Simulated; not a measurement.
# What other settings do to the phonons of Ir(111) slab, 3 layers

Aim: a phonon run on Ir(111) slab, 3 layers at the usual settings, then tests of other inputs against it.

Main program and level: unnamed code; DFT PBEsol, scalar-relativistic, plane waves, PAW; PAW set soft_1.

This is a report of a sequence of runs, with most program output left out.

## (1) Starting point

The cell holds 3 atoms: 3 Ir. Cell: a = 2.664 Å, b = 2.664 Å, c = 32.668 Å, α = 90.0°, β = 90.0°, γ = 120.0°. Vacuum lies along c.

## (2) Linear response at the zone centre

The cell comes from relaxations at this level that are not shown. The zone centre comes first: it holds the modes that light can see, as far as symmetry allows. No field response is asked, since the mesh shows no gap.

Contents of input.yaml:

```yaml
crystal:
  lattice:
    - [2.6643517028, 2.8326e-06, 0.0]
    - [-1.3321783045, 2.307394843, 0.0]
    - [0.0, 0.0, 32.6680736092]
  atoms:
    - { symbol: Ir, position: [0.0, 0.0, 0.2002429657] }
    - { symbol: Ir, position: [0.3333333333, 0.6666666667, 0.2668362115] }
    - { symbol: Ir, position: [0.6666666667, 0.3333333333, 0.3334294573] }
  periodic: [true, true, false]
kpoints:
  mp_grid: { grid: [18, 18, 1] }
hamiltonian:
  xc: pbesol
  pseudopotentials: { kind: paw, paw: { folder: soft_1 }, xc_functional: pbe }
scf:
  occupations: { method: methfessel_paxton, width: 0.2 }
output:
  eigenvalues: true
phonons:
  method: dfpt
```

Launch:

```sh
$ dft run input.yaml --threads 4 --pin off --max-ram 16384MiB --backend cpu --events-out ev --progress --plain --runs-dir out
```

It took 2 min on 4 threads of Arm Neoverse V2, shared host; peak memory 1.7 GiB.

This step gave:

| Quantity | Value |
| --- | --- |
| gap on the k-mesh | 0 eV |
| sum-rule residual before enforcement | 2.70e-4 eV/Å² |
| point group | -3m |
| area per atom | 2.049 Å² |
| highest optical mode at the zone centre (no LO-TO term) | 208.8 cm⁻¹ |
| lowest optical zone-centre mode | 66.82 cm⁻¹ |

Patterns of degenerate modes are one choice out of their space. Modes at Γ:

```csv
mode,frequency (cm⁻¹),symmetry
1,0.0,acoustic
2,0.0,acoustic
3,0.0,acoustic
4,66.8,Eg
5,66.8,Eg
6,123.0,Eu
7,123.0,Eu
8,135.0,A1g
9,208.8,A2u
```

Displacements in mode 4 (66.8 cm⁻¹), the largest set to 1:
```
Ir1  0.00  1.00  0.00
Ir2  0.00  0.00  0.00
Ir3  0.00 -1.00  0.00
```

Displacements in mode 7 (123.0 cm⁻¹), the largest set to 1:
```
Ir1 -0.12 -0.50  0.00
Ir2  0.24  1.00  0.00
Ir3 -0.12 -0.50  0.00
```

Before it was imposed, the acoustic sum rule was missed by 2.7e-4 eV/Å². Small misses are needed for a sound result but don't prove that mesh and cutoff are converged. The lowest optical mode is real, 66.8 cm⁻¹.

## (3) Phonons on a q mesh

Stability and thermal properties need the whole zone. Linear response on a 6×6×1 q mesh gives force constants as far as a supercell of that size would.

input.yaml: that of step 2 with these lines changed.

```diff
@@ -21 +21,11 @@
   method: dfpt
+  qmesh: [6, 6, 1]
+  temperatures: { t_max: 1000, t_step: 50 }
+  qpath:
+    path:
+      - [0.0, 0.0, 0.0]
+      - [0.5, 0.0, 0.0]
+      - [0.33333333, 0.33333333, 0.0]
+      - [0.0, 0.0, 0.0]
+    npoints: 10
+  dielectric: false
```

It took 42 min on 4 threads; peak memory 4.3 GiB; 2.8 h of CPU time.

This step gave:

| Item | Value |
| --- | --- |
| sum-rule residual before enforcement | 2.77e-4 eV/Å² |
| lowest frequency on the path | -4.125 cm⁻¹ |
| highest frequency on the path or at a solved wavevector | 226.5 cm⁻¹ |
| mean frequency | 140.3 cm⁻¹ |
| lowest mode on the q mesh (acoustic modes at Γ apart) | 47.32 cm⁻¹ |
| zero-point energy per atom | 26.05 meV |
| heat capacity at 300 K | 23.93 J/(mol atoms K) |
| vibrational entropy at 300 K | 36.53 J/(mol atoms K) |

Frequencies (cm⁻¹) solved at each irreducible wavevector; negative means imaginary. Frequencies by wavevector, by row:

```csv
q in reciprocal lattice units,star,mode 1,mode 2,mode 3,mode 4,mode 5,mode 6,mode 7,mode 8,mode 9
0 0 0,1,0,0,0,66.8,66.8,123,123,135,208.8
0 0.1667 0,6,47.3,70.7,93.1,106.6,131.4,135.7,136.2,166.7,193.3
0 0.3333 0,6,88.8,98.5,107,125,136.7,148.7,165.1,191.4,203.3
0 -0.5 0,3,93.9,117.2,120.7,144.2,144.4,157.4,171,191.2,226.5
0.1667 0.1667 0,6,87.2,118.4,121.8,132.2,138,154.1,162.8,187,191.4
0.1667 0.3333 0,12,97.8,124.1,128.2,133,138.6,159,167.9,179.7,214.4
0.3333 0.3333 0,2,98.3,116.2,128.1,128.1,131.8,131.8,148,192.8,192.8
```

Symmetry leaves 7 wavevectors to solve. The lowest mode among them, the acoustic zeros apart, lies at q = (0, 0.167, 0) and is real, 47.3 cm⁻¹.

## (4) Test: SCF threshold 1e-05 eV

The change under test: SCF threshold 1e-05 eV. Left out, the threshold of a response run is 1e-10 eV or tighter, since second derivatives need a tighter ground state than energies do; the typed value is looser. Against the base run the input also has a 2×2×1 q mesh and a cap on SCF iterations.

input.yaml: that of step 3 with these lines changed.

```diff
@@ -17,2 +17,4 @@
   occupations: { method: methfessel_paxton, width: 0.2 }
+  max_iter: 60
+  convergence: { dr2_threshold: 1.0e-05 }
 output:
@@ -21,3 +23,3 @@
   method: dfpt
-  qmesh: [6, 6, 1]
+  qmesh: [2, 2, 1]
   temperatures: { t_max: 1000, t_step: 50 }
```

Elapsed: 4 min, on 4 threads; peak memory 2.4 GiB.

Residual by cycle:

cycle, log10 residual and a bar from the least value:
```
        1        0.2 ##############################
        2        0.2 ##############################
        3       -1.3 ######################
        4       -2.2 ##################
        5       -3.1 ##############
        6       -3.8 ###########
        7       -4.6 #######
        8       -5.0 #####
        9       -6.0
```

The run was cut off at its time limit.

After 9 cycles the residual stands at 1.1e-6.

The program's message: “Warning:”

The fault put into the input: an SCF threshold too loose for phonons.

## (5) Test: Methfessel-Paxton smearing 0.05 eV

The change under test: Methfessel-Paxton smearing 0.05 eV. Smearing changes how the states near the Fermi level or the gap screen a displacement. Against the base run the input also has a 2×2×1 q mesh.

input.yaml: that of step 4 with these lines changed.

```diff
@@ -16,5 +16,3 @@
 scf:
-  occupations: { method: methfessel_paxton, width: 0.2 }
-  max_iter: 60
-  convergence: { dr2_threshold: 1.0e-05 }
+  occupations: { method: methfessel_paxton, width: 0.05 }
 output:
```

Elapsed: 4 min, on 4 threads; peak memory 2.2 GiB.

The run was cut off at the time limit after its SCF cycle had converged; no result of it is taken.

The program's message: “Warning:”

## (6) Summary of results

```json
{"highest optical mode at the zone centre (no LO-TO term), base": "209 cm⁻¹", "lowest optical zone-centre mode, base": "66.8 cm⁻¹"}
```

What this shows: With SCF threshold 1e-05 eV the run was stopped at its time limit after 240 s, which says nothing on the setting. With Methfessel-Paxton smearing 0.05 eV the run was stopped at its time limit after 240 s, which says nothing on the setting. With no gap, or one that is small against the smearing, the frequencies hang on the k mesh and the smearing, most of all near Kohn anomalies. In a sheet or slab the interpolated bending branch near Γ is rough, since the rotational sum rule isn't imposed. Spin-orbit coupling is left out, which can matter for the heavy elements here. The PAW files were made for PBE and serve the other functionals too. The starting cell was built on a prototype and not taken from a measurement. These are harmonic frequencies at zero temperature: anharmonic shifts, linewidths and thermal expansion are left out.

[Logs are printed without paths, hosts, clocks, repeated set-up lines and the standing remarks that a program may print on its own settings, such as how far it seeks lower states.]

[Hosts, paths, dates, database ids (printed as entryN), source tags and the programs' standing remarks are cut or masked in the printed files.]
